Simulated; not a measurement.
Computed results, one entry a study.

## SiC (P6_3mc):O_C-V_Si (Si site 1) basal (0), core-level shifts

The cell holds 95 atoms: 47 Si, 47 C and 1 O. Cell: a = 10.718 Å, b = 10.718 Å, c = 10.129 Å, α = 90.0°, β = 90.0°, γ = 120.0°. It derives from SiC (space group P6_3mc). Nearest the centre at fractional (0.583, 0.583, 0.469): O91 at 1.26 Å, Si73 at 2.43 Å, Si74 at 2.43 Å, Si76 at 2.44 Å, C87 at 2.54 Å, C67 at 2.56 Å, C45 at 2.56 Å, C84 at 2.94 Å.

- method: plane-wave PAW DFT, PBE; core-level binding energies by total-energy differences with a full core hole, atom by atom
- program: unnamed code
- settings: cutoff 420 eV, 1×1×1 k-mesh, smearing width 0.01 eV, host energy dense -443.581 eV/atom, host miss at planned k 0.00951265 eV/atom, planned k 1x1x1 Gamma-centred, labelled Si_a: 34, C_b: 22, O_c: 90, Si_d: 72, C_e: 86, C_f: 83, C_g: 87, PAW set soft 2, cell from the host's, relaxed in a run of its own
- cost: 1 run, 3.4 min in all on 4 threads of Arm Neoverse V1, shared host (the runs of this entry)
- notes: In doubt: the core-hole state may not be the lowest, which bears on core levels. The run is spin-polarised, with a total moment of 2.00 μB a cell (absolute 2.18). One k-point samples the zone, so gaps and level spacings can miss the band edges. Limits: sampling at the zone centre alone can move energies of charged and open-shell states by tenths of an eV or more in cells of this size; PBE makes the gap too small and tends to spread out bound carriers.
- shift of C 1s on C87, 2.5 Å from the centre: -1.17 eV
- shift of Si 2p on Si73, 2.4 Å from the centre: +0.97 eV
- shift of C 1s on C88, 3.2 Å from the centre: +0.29 eV
- shift of C 1s on C84, 2.9 Å from the centre: +0.17 eV

The largest shift is -1.17 eV, on C87: a lower binding energy, as for an atom that has gained charge or whose hole is screened by the defect's electrons. Total-energy differences hold the final-state screening. The far atom is only some ångströms off, so it stands for the bulk roughly; holes see their images.

[Hosts, paths, dates, database ids (printed as entryN), source tags and the programs' standing remarks are cut or masked in the printed files.]
